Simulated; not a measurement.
**What other settings do to the phonons of NaTe3I (built on the sites of a database entry of KIO3)**

Aim: a phonon run on NaTe3I (built on the sites of a database entry of KIO3) at the usual settings, then tests of other inputs against it.

Calculated with an electronic-structure code; DFT PBE+D4, scalar-relativistic, plane waves, PAW.

The structure was built from a prototype and need not be the compound's stable phase.

**1. The structure**

Symmetry: R3m, No. 160, trigonal system. The conventional cell has a = 8.550 Å, b = 8.550 Å, c = 9.494 Å, α = 90.00°, β = 90.00°, γ = 120.00°. Nearest to Na lie 1 I at 2.92 Å and 3 Te at 3.18 Å. Nearest to I lie 1 Na at 2.92 Å. Nearest to Te lie 2 Te at 2.83 Å and 1 Na at 3.18 Å. Farther neighbours and most contacts between anions are not listed.

**2. Linear response at the zone centre**

The cell comes from relaxations at this level that are not shown. The zone centre comes first: it holds the modes that light can see, as far as symmetry allows. No field response is asked.

Input file input.yaml:

```yaml
crystal:
  lattice:
    - [4.2751730163, 2.4682741648, 3.164554825]
    - [-4.2751730163, 2.4682741648, 3.164554825]
    - [0.0, -4.9365427106, 3.1645592078]
  atoms:
    - { symbol: Na, position: [0.0303492098, 0.0303492098, 0.0303492098] }
    - { symbol: I, position: [0.7226307282, 0.7226307282, 0.7226307282] }
    - { symbol: Te, position: [0.4278235127, 0.0962730368, 0.4278235127] }
    - { symbol: Te, position: [0.4278235127, 0.4278235127, 0.0962730368] }
    - { symbol: Te, position: [0.0962730368, 0.4278235127, 0.4278235127] }
kpoints:
  mp_grid: { grid: [6, 6, 6] }
hamiltonian:
  xc: pbe
  dispersion: d4
scf:
  occupations: { method: gaussian, width: 0.01 }
output:
  eigenvalues: true
phonons:
  method: dfpt
```

The run is started by

```bash
$ dft run input.yaml --threads 8 --pin off --max-ram 14336MiB --backend cpu --events-out ev --progress --plain --runs-dir out
```

Numbers of over 12 decimals in the logs are rounded to 6 here.

The program printed:

```text
Engine: dft, aarch64-unknown-linux-gnu
Pseudopotentials: kind: paw
Pseudopotential: Na, paw, valence charge 9, recommended cutoff 420 eV (normal), Na.paw
Pseudopotential: I, paw, valence charge 17, recommended cutoff 420 eV (normal), I.paw
Pseudopotential: Te, paw, valence charge 16, recommended cutoff 420 eV (normal), Te.paw
Functional definition: PBE
  parameter kappa = 0.804
  parameter beta = 0.066725
  exchange = pbe_x(kappa = kappa, mu = beta*pi^2/3)
  correlation = pbe_c(beta = beta)
Crystal: 5 atoms, lattice volume = 200.360 Å³
Basis set: ecut = 420 eV, 3965 PW (Γ), exchange–correlation on 80×80×80 points (8 copies of the dense FFT grid, shifted against one another)
Bands: 45, of which v1, the nominal top of the filled ones, is band 37 counted from 1 (36 counted from 0)
Symmetry: 6 space group operations
k-points: 112 of 216 (irreducible under 1 space group operation, time reversal used)
Non-local potential: Na, projectors of the file, l = 0: 3, l = 1: 2, l = 2: 1
Non-local potential: I, projectors of the file, l = 0: 2, l = 1: 2, l = 2: 2, l = 3: 2
Non-local potential: Te, projectors of the file, l = 0: 2, l = 1: 2, l = 2: 2, l = 3: 2
PAW form: soft (Blöchl's): semilocal exchange-correlation on the pseudo side does not see the compensation charge
PAW one-centre angular grid: Na, 110 points (default); XC on 64 Gauss nodes
PAW one-centre angular grid: I, 590 points (default); XC on 64 Gauss nodes
PAW one-centre angular grid: Te, 590 points (default); XC on 64 Gauss nodes
Initial density: superposition of atomic densities (neutral atoms: chi_scale 0, normalization atom), corrected by the library's trained network
Initial wavefunctions: pseudopotential atomic-orbital guess
Functional: x = pbe(κ = 0.804, μ = 0.219515), c = pbe(β = 0.066725)
SCF iter   1: F=—  HF=-29941.519935 eV  |F-HF|=—  |Δ(HF+E_count)|=         —  Δρ=3.23e-3  dr2=2.73e-2  ethr=1.77e-3  ⟨swp⟩=9.0  Hψ=23018  notcnv=0  defer=4
preconditioner: auto → Resta (q_TF=auto, 2.311 Å⁻¹)  ε∞=3.3  [insulator: Δε(μ)=0.233 eV  Ē_g=8.770 eV  σ=0.010 eV  W_gap=1.00  n_scr=32 (ndim 8)  ℏωp=13.4 eV  f_vac=0.166  D(μ)=0.00/eV (n_scr^D=0)  ε∞_Penn≈3.3]
SCF iter   2: F=—  HF=-29941.513927 eV  |F-HF|=—  |Δ(HF+E_count)|=   6.01e-3  Δρ=1.71e-3  dr2=8.07e-3  ethr=3.69e-5  ⟨swp⟩=2.6  Hψ=10038  notcnv=0  defer=391
SCF iter   3: F=—  HF=-29941.513243 eV  |F-HF|=—  |Δ(HF+E_count)|=   6.84e-4  Δρ=5.04e-4  dr2=5.98e-4  ethr=1.09e-5  ⟨swp⟩=3.0  Hψ=9208  notcnv=0  defer=391
SCF iter   4: F=—  HF=-29941.513075 eV  |F-HF|=—  |Δ(HF+E_count)|=   1.68e-4  Δρ=1.99e-4  dr2=1.03e-4  ethr=8.09e-7  ⟨swp⟩=2.0  Hψ=8595  notcnv=0  defer=391
SCF iter   5: F=—  HF=-29941.513131 eV  |F-HF|=—  |Δ(HF+E_count)|=   5.59e-5  Δρ=4.78e-5  dr2=6.80e-6  ethr=1.39e-7  ⟨swp⟩=2.0  Hψ=8623  notcnv=0  defer=391
SCF iter   6: F=—  HF=-29941.513135 eV  |F-HF|=—  |Δ(HF+E_count)|=   4.37e-6  Δρ=2.10e-5  dr2=1.00e-6  ethr=9.19e-9  ⟨swp⟩=2.0  Hψ=5983  notcnv=0  defer=391
SCF iter   7: F=—  HF=-29941.513135 eV  |F-HF|=—  |Δ(HF+E_count)|=   3.93e-7  Δρ=5.21e-6  dr2=4.51e-8  ethr=1.36e-9  ⟨swp⟩=2.0  Hψ=8793  notcnv=0  defer=391
SCF iter   8: F=—  HF=-29941.513136 eV  |F-HF|=—  |Δ(HF+E_count)|=   2.87e-8  Δρ=1.33e-6  dr2=4.60e-9  ethr=6.10e-11  ⟨swp⟩=2.0  Hψ=8793  notcnv=0  defer=391
SCF iter   9: F=—  HF=-29941.513136 eV  |F-HF|=—  |Δ(HF+E_count)|=   9.46e-9  Δρ=5.45e-7  dr2=4.61e-10  ethr=6.22e-12  ⟨swp⟩=2.0  Hψ=8793  notcnv=0  defer=391
SCF iter  10: F=—  HF=-29941.513136 eV  |F-HF|=—  |Δ(HF+E_count)|=  3.38e-10  Δρ=1.78e-7  dr2=6.33e-11  ethr=1.00e-12  ⟨swp⟩=2.0  Hψ=8793  notcnv=0  defer=391
SCF iter  11: F=-29941.513136 eV  HF=-29941.513136 eV  |F-HF|=1.82e-11  |Δ(HF+E_count)|=  1.46e-11  Δρ=3.76e-8  dr2=3.65e-12  ethr=1.00e-12  ⟨swp⟩=14.7  Hψ=29491  notcnv=0
SCF 1 converged in 11 iterations: F = -29941.513136 eV  dr2 = 3.65e-12
  greatest PAW one-centre occupation: 0.999 electrons in one spin orbital (limit 2), on the Na atom at site 0 (counted from 0), in its partial waves of l = 0
DFPT response loops at Γ: preconditioner auto → none (the input reference at scf.mixing.eps_inf says where Resta's filter doesn't serve); β = 0.50; Broyden in place of MSR1
SCF converged after 11 iterations
Free energy (F): -29941.513136 eV
Harris-Foulkes:  -29941.513136 eV  (|F-HF|=1.82e-11)
Internal energy: -29941.513136 eV  (E = F + TS)
E sigma→0 (E₀):  -29941.513136 eV
Fermi energy:    5.313203 eV
--- Per-component energies (eV) ---
  E_band       = -1551.053219
  E_kinetic    = 849.927009
  E_local      = -8386.738779  (includes V_loc(G=0)·N_el)
  E_nonlocal   = -906.735609
  E_hartree    = 4488.283965
  E_xc         = -538.748170
  E_vxc        = -489.220664  (∫ρ·V_xc dr)
  E_paw        = -19065.505174  (= ΣΔE_a)
  E_vpaw       = -1594.852465  (= ΣTr[D̂ρ^β])
  E_aug_tail   = -0.000598  (compensation charges beyond the density's cutoff)
  E_ewald      = -6380.512025
  E_disp       = -1.483754  (pairwise vdW)
  E_smearing   = -0.000000  (= −TS)
  E_closure    = -0.000000  (closes the sum)
  Σ components = -29941.513136   (vs F -29941.513136, Δ=0.00e0)
--- Band table (eV; the first three rows and the last of 112) ---
  k-point 0: bands = [... 33 lower, 3.1396, 3.4339, 4.2520, 4.2520, 5.3993, 7.1730, 7.1730, 8.1029, ... 4 higher]
  k-point 1: bands = [... 33 lower, 3.1839, 3.4262, 4.1714, 4.3628, 5.4930, 6.9372, 7.1315, 8.5189, ... 4 higher]
  k-point 2: bands = [... 33 lower, 3.2031, 3.6422, 4.0509, 4.6328, 5.5519, 6.6757, 7.1302, 8.9838, ... 4 higher]
  k-point 111: bands = [... 33 lower, 3.7121, 3.7121, 5.2267, 5.2267, 6.4856, 6.6582, 6.6582, 8.7227, ... 4 higher]
--- Phonons (Γ-DFPT): 6 representative perturbations + reference, on 112 of 216 k-points (Σ response iterations 23) ---
  k mesh reduced under 1 symmetry operation, with k and −k counted as one. Each operation leaves every solved perturbation unchanged. A smaller set is not used because it would not reduce the number of displacements times k-points to solve
  ASR residual: 5.491e-5 → 0.000e0 eV/Å²; symmetrization residual: 2.617e-4 eV/Å²
  pairwise dispersion correction: d4 (s6 = 1.0, s8 = 0.95948085, s9 = 1.0, a1 = 0.38574991, a2_bohr = 4.80688534), with the weights of each atom's references fixed at the reference crystal's, and the forces and stress that the weights' published response gives there kept as a pressure on the atom's counted neighbours (hamiltonian.dispersion)
  ASR residual per site (eV/Å²): 5.89e-6 2.98e-6 5.10e-5 5.49e-5 5.10e-5
  Γ frequencies (cm⁻¹): -31.66 -27.12 -27.12 0.00 0.00 0.00 61.90 61.90 70.23 70.23 74.26 131.99 131.99 188.74 230.31
  non-analytic LO–TO correction: not included (Born effective charges unavailable; polar crystals: no LO–TO splitting at Γ)
```

The job ended after 97 s (8 threads of Arm Neoverse V2, shared host; peak memory 3.3 GiB).

In the SCF lines HF is the Harris–Foulkes energy and dr2 the Hartree energy of the density residual, in eV; the loop may stop once dr2 is under the threshold and the program's other checks hold. Hψ counts applications of the Hamiltonian.

This step gave:

- gap on the k-mesh: 0.1726 eV
- volume per atom: 40.07 Å³
- sum-rule residual before enforcement: 5.49e-5 eV/Å²
- point group: 3m
- highest optical mode at the zone centre (no LO-TO term): 230.3 cm⁻¹
- lowest optical zone-centre mode: -31.66 cm⁻¹

Without the LO-TO term. Patterns of degenerate modes are one choice out of their space. Modes at Γ, with each element's share of the kinetic energy (negative means imaginary):

```tsv
mode	frequency (cm⁻¹)	symmetry	Na %	I %	Te %
1	-31.7	A2	0	0	100
2	-27.1	E	40	13	48
3	-27.1	E	40	13	48
4	0.0	acoustic	4	24	72
5	0.0	acoustic	4	24	72
6	0.0	acoustic	4	24	72
7	61.9	E	15	56	29
8	61.9	E	15	56	29
9	70.2	E	41	7	52
10	70.2	E	41	7	52
11	74.3	A1	2	72	27
12	132.0	E	0	1	99
13	132.0	E	0	1	99
14	188.7	A1	8	0	91
15	230.3	A1	86	4	10
```

Displacements in mode 1 (-31.7 cm⁻¹), the largest set to 1:
```
Na1  0.00  0.00  0.00
I2   0.00  0.00  0.00
Te3 -0.50 -0.87  0.00
Te4  1.00  0.00  0.00
Te5 -0.50  0.87  0.00
```

Displacements in mode 10 (70.2 cm⁻¹), the largest set to 1:
```
Na1 -0.03  1.00  0.00
I2   0.00 -0.17  0.00
Te3 -0.01 -0.01  0.21
Te4  0.00  0.01 -0.39
Te5  0.01 -0.01  0.19
```

Before it was imposed, the acoustic sum rule was missed by 5.5e-5 eV/Å². Small misses are needed for a sound result but don't prove that mesh and cutoff are converged. The lowest optical mode is imaginary, 31.7i cm⁻¹, so the energy falls along it.

**3. Response at finite wavevector**

Stability and thermal properties need the whole zone. Linear response on a 2×2×2 q mesh gives force constants as far as a supercell of that size would.

input.yaml, as its differences from that of step 2:

```diff
@@ -22 +22,8 @@
   method: dfpt
+  qmesh: [2, 2, 2]
+  temperatures: { t_max: 1000, t_step: 50 }
+  qpath:
+    path:
+      - [[0.0, 0.0, 0.0], [0.5, 0.0, 0.0], [0.5, -0.5, 0.5], [0.44062736, -0.55937264, 0.44062736]]
+      - [[0.44062736, 0.44062736, 0.44062736], [0.0, 0.0, 0.0], [0.5, -0.5, 0.0]]
+    npoints: 10
```

The program printed:

```text
Warning: phonons: the dynamical matrix that this run interpolates holds no multipole term above the dipole-dipole one, and a site of this crystal is no centre of inversion, so its interpolated transverse optical and acoustic branches and sound speeds can stay off near Gamma, and the density of states and the thermodynamics with them. What a run solves at a wave vector of phonons.qpoints, Gamma apart, where the deck admits one, is free of this, and under fd what a larger phonons.supercell samples
[...]
Crystal: 5 atoms, lattice volume = 200.360 Å³
Basis set: ecut = 420 eV, 3965 PW (Γ), exchange–correlation on 80×80×80 points (8 copies of the dense FFT grid, shifted against one another)
Bands: 45, of which v1, the nominal top of the filled ones, is band 37 counted from 1 (36 counted from 0)
Symmetry: 6 space group operations
k-points: 32 of 216 (time reversal used)
[...]
SCF iter   1: F=—  HF=-29941.519926 eV  |F-HF|=—  |Δ(HF+E_count)|=         —  Δρ=3.23e-3  dr2=2.73e-2  ethr=1.77e-3  ⟨swp⟩=9.2  Hψ=6598  notcnv=0  defer=1
[...]
SCF iter  11: F=-29941.513136 eV  HF=-29941.513136 eV  |F-HF|=7.28e-12  |Δ(HF+E_count)|=  2.18e-11  Δρ=3.76e-8  dr2=3.67e-12  ethr=1.00e-12  ⟨swp⟩=14.9  Hψ=8416  notcnv=0
SCF 1 converged in 11 iterations: F = -29941.513136 eV  dr2 = 3.67e-12
[...]
iter 1 solved again at ethr=8.06e-7 eV; its pass at ethr=3.10e-3 eV (dr2=5.96e-4 eV) is discarded
SCF iter   1: F=—  HF=-29941.513142 eV  |F-HF|=—  |Δ(HF+E_count)|=         —  Δρ=1.76e-6  dr2=1.39e-8  ethr=8.06e-7  ⟨swp⟩=4.8  Hψ=10977  notcnv=0
eigensolver tolerance schedule: the retry pair's looser diagonalisation over-reported the residual by 42763.95 of it (diagonalisation noise at an unbounded share of the residual, at the tolerance the schedule requests for it); recorded, not acted on — ethr = c·dr2/N_el stays at c = 1.0e-1
[...]
SCF iter   2: F=—  HF=-29941.513136 eV  |F-HF|=—  |Δ(HF+E_count)|=   6.06e-6  Δρ=1.23e-6  dr2=6.91e-9  ethr=1.88e-11  ⟨swp⟩=4.0  Hψ=3817  notcnv=0
[...]
SCF iter   9: F=-29941.513136 eV  HF=-29941.513136 eV  |F-HF|=3.64e-12  |Δ(HF+E_count)|=    0.00e0  Δρ=1.50e-8  dr2=7.29e-13  ethr=1.00e-12  ⟨swp⟩=3.0  Hψ=3039  notcnv=0
SCF 2 converged in 9 iterations: F = -29941.513136 eV  dr2 = 7.29e-13
k-points: 68 of 216 (irreducible under 2 space group operations, time reversal used)
[...]
SCF iter   7: F=-29941.513136 eV  HF=-29941.513136 eV  |F-HF|=8.37e-11  |Δ(HF+E_count)|=  2.18e-11  Δρ=1.58e-7  dr2=9.08e-11  ethr=1.00e-12  ⟨swp⟩=14.1  Hψ=14122  notcnv=0
SCF 3 converged in 7 iterations: F = -29941.513136 eV  dr2 = 9.08e-11
NSCF: frozen V_eff on 25 k-points
[...]
── the response to a field inside a basis, on 6×6×6 k-points: an SCF that follows is theirs, and a resumed run solves both again ──
Bands: 38, of which v1, the nominal top of the filled ones, is band 37 counted from 1 (36 counted from 0)
k-points: 28 of 216 (time reversal used)
[...]
Eigensolver: Dense (28 Hₖ)
SCF iter   1: F=—  HF=-29941.454548 eV  |F-HF|=—  |Δ(HF+E_count)|=         —  Δρ=1.29e-4  dr2=1.32e-5  ethr=1.00e-1
[...]
SCF iter   4: F=-29941.454573 eV  HF=-29941.454573 eV  |F-HF|=3.21e-8  |Δ(HF+E_count)|=   1.36e-7  Δρ=3.97e-6  dr2=4.39e-8  ethr=4.36e-10
SCF 1 converged in 4 iterations: F = -29941.454573 eV  dr2 = 4.39e-8
[...]
SCF converged after 11 iterations
Free energy (F): -29941.513136 eV
[...]
Internal energy: -29941.513136 eV  (E = F + TS)
E sigma→0 (E₀):  -29941.513136 eV
Fermi energy:    5.313203 eV
[...]
--- Band table (eV; the first three rows and the last of 32) ---
  k-point 0: bands = [... 33 lower, 3.1396, 3.4339, 4.2520, 4.2520, 5.3993, 7.1730, 7.1730, 8.1029, ... 4 higher]
  k-point 1: bands = [... 33 lower, 3.1839, 3.4262, 4.1714, 4.3628, 5.4930, 6.9372, 7.1315, 8.5189, ... 4 higher]
  k-point 2: bands = [... 33 lower, 3.2031, 3.6422, 4.0509, 4.6328, 5.5519, 6.6757, 7.1302, 8.9838, ... 4 higher]
  k-point 31: bands = [... 33 lower, 3.7121, 3.7121, 5.2267, 5.2267, 6.4856, 6.6582, 6.6582, 8.7227, ... 4 higher]
--- Phonons (Γ-DFPT): 6 representative perturbations + reference (Σ response iterations 23) ---
  ASR residual: 5.808e-5 → 0.000e0 eV/Å²; symmetrization residual: 8.486e-6 eV/Å²
[...]
ASR residual per site (eV/Å²): 4.66e-6 4.20e-6 5.19e-5 5.81e-5 5.19e-5
[...]
Unit cell's response to a homogeneous field: 3 representative field directions (Σ response iterations 18)
  ε∞ (high-frequency dielectric tensor):
        9.602091     0.000000     0.000000
        0.000000     9.602091    -0.000002
        0.000000    -0.000002     5.592346
  ε⁰ (static dielectric tensor): not given — the deck does not say what the cell's rigid motions are, and on a molecule in a box or a wire the rigid rotations would enter the sum over the modes at Γ. For a crystal or a slab, whose only rigid motions are the translations, set phonons.rigid_motions: translations.
  Born effective charges Z* (e; rows j = field, columns β = displacement):
    site 0:
         0.98928    0.00000   -0.00000
         0.00000    0.98928    0.00000
         0.00000    0.00000    1.51725
    site 1:
        -2.86226    0.00000   -0.00000
         0.00000   -2.86226    0.00000
         0.00000    0.00000   -1.00352
    site 2:
         1.56872   -1.63574    0.68489
        -1.63574   -0.32007   -0.39542
        -0.27134    0.15666   -0.17124
    site 3:
        -1.26447    0.00000   -0.00000
        -0.00000    2.51312    0.79084
        -0.00000   -0.31332   -0.17124
    site 4:
         1.56872    1.63574   -0.68489
         1.63574   -0.32007   -0.39542
         0.27134    0.15666   -0.17124
  Z* charge neutrality: 2.866e-3 e pre-enforcement
  solved inside a basis spanned on the 6×6×6 k-mesh, on 6×6×6 k-points, its susceptibility summed on 10×10×10: ε∞ is read to err by 3.8e-2, Z* by 2.0e-2 e; Z* is corrected for what the basis lacks
  optical modes at Γ without the LO–TO term, one row a degenerate level:
      ω (cm⁻¹)  modes    IR ((D/Å)²/amu)
        -31.66      1             0.0000
        -27.12      2             4.0679
         61.90      2             1.5937
         70.23      2             0.9218
         74.26      1             0.0115
        131.99      2             2.9918
        188.74      1             0.0650
        230.31      1             2.4859
  optical modes at Γ + LO–TO along q̂ = [1.0000, 0.0000, 0.0000]:
      ω (cm⁻¹)  modes    IR ((D/Å)²/amu)
        -31.66      1             0.0000
        -27.12      1             2.0340
         27.54      1             0.7917
         61.90      1             0.7968
         66.18      1             0.1916
         70.23      1             0.4609
         74.26      1             0.0115
         78.21      1             1.5188
        131.99      1             1.4959
        139.65      1             2.2855
        188.74      1             0.0650
        230.31      1             2.4859
  optical modes at Γ + LO–TO along q̂ = [0.0000, 1.0000, 0.0000]:
      ω (cm⁻¹)  modes    IR ((D/Å)²/amu)
        -31.66      1             0.0000
        -27.12      1             2.0340
[...]
131.99      1             1.4959
        139.65      1             2.2855
        188.74      1             0.0650
        230.31      1             2.4859
  optical modes at Γ + LO–TO along q̂ = [0.0000, 0.0000, 1.0000]:
      ω (cm⁻¹)  modes    IR ((D/Å)²/amu)
        -31.66      1             0.0000
        -27.12      2             4.0679
         61.90      2             1.5937
         70.23      2             0.9218
         74.39      1             0.0094
        131.99      2             2.9918
        189.00      1             0.0401
        240.42      1             2.5129
--- Phonons (arbitrary-q DFPT): 4 irreducible q on the 2×2×2 mesh ---
  q = [0.0000, 0.0000, 0.0000] (star 1, of the zone-centre solve; hermiticity 2.02e-6, symmetrization 1.31e-7): -31.66 -27.12 -27.12 -0.00 0.00 0.00 61.90 61.90 70.23 70.23 74.26 131.99 131.99 188.74 230.31
  q = [0.0000, 0.0000, -0.5000] (star 3, 12 solved perturbations in 948 linear systems a pass and spin channel, the states on 112 of 216 k-point pairs; hermiticity 1.44e-5, symmetrization 9.69e-7): -35.04 -28.51 -17.83 16.70 33.11 38.97 58.28 61.59 64.68 73.71 74.22 131.18 140.75 190.42 232.84
  q = [0.0000, -0.5000, -0.5000] (star 3, 9 solved perturbations on 112 of 216 k-point pairs; hermiticity 1.37e-5, symmetrization 8.35e-7): -36.96 -21.56 -12.80 7.23 16.05 35.60 59.08 61.00 68.27 70.57 74.81 134.41 138.41 190.57 230.70
[...]
sum rule: each row above includes the acoustic sum rule's correction from the zone centre's row sums; it moved no ω² by more than (0.35 cm⁻¹)²
  mesh force constants: q→R imaginary residual 0.00e0; ASR residual 5.808e-5 → 0.000e0 eV/Å²; symmetrization residual 7.105e-15 eV/Å²
  interpolated dispersion: 53 rows × 15 modes
  density of states and harmonic sums: on the 12×12×12 q-mesh, interpolated from the force constants of a 2×2×2 supercell (with the dipole–dipole term)
  largest difference from the sums on the solved wave vectors: F 7.97e-2 eV, S 1.06e-4 and C_V 2.61e-5 eV/K
  zero-point energy: 0.068201 eV/cell   skipped modes (ω ≤ 0): 585, of them read as no rigid motion or as one in doubt: 582 (3.071e0 modes/cell left out, lowest -38.05 cm⁻¹)   left out of the sums: 2.05e-1 of the cell's modes: C_V's classical limit lies that fraction below 3 k_B per atom; for a crystal, a wire or a layer, F and S can be off by more, and a phonons.interpolated_qmesh denser along its periods is the remedy for the sampling
```

Elapsed: 7.3 min, on 8 threads; peak memory 3 GiB; 56 min of CPU time.

This step gave:

| Item | Value |
| --- | --- |
| sum-rule residual before enforcement | 5.81e-5 eV/Å² |
| lowest frequency on the path | -37.61 cm⁻¹ |
| highest frequency on the path or at a solved wavevector | 240.4 cm⁻¹ |
| lowest mode on the q mesh (acoustic modes at Γ apart) | -36.96 cm⁻¹ |

Frequencies (cm⁻¹) solved at each irreducible wavevector; negative means imaginary. Frequencies by wavevector, by row:

```tsv
q in reciprocal lattice units	star	mode 1	mode 2	mode 3	mode 4	mode 13	mode 14	mode 15
0 0 0	1	-31.7	-27.1	-27.1	0	132	188.7	230.3
0 0 -0.5	3	-35	-28.5	-17.8	16.7	140.8	190.4	232.8
0 -0.5 -0.5	3	-37	-21.6	-12.8	7.2	138.4	190.6	230.7
-0.5 -0.5 -0.5	1	-36	-15.2	-15.2	17.8	131.2	189.8	233.8
```

Symmetry leaves 4 wavevectors to solve. The lowest mode among them, the acoustic zeros apart, lies at q = (0, -0.5, -0.5) and is imaginary, 37.0i cm⁻¹, so the energy falls along it.

(Continued in part 2 of 2.)

[Logs are printed without paths, hosts, clocks, repeated set-up lines and the standing remarks that a program may print on its own settings, such as how far it seeks lower states.]

[Hosts, paths, dates, database ids (printed as entryN), source tags and the programs' standing remarks are cut or masked in the printed files.]
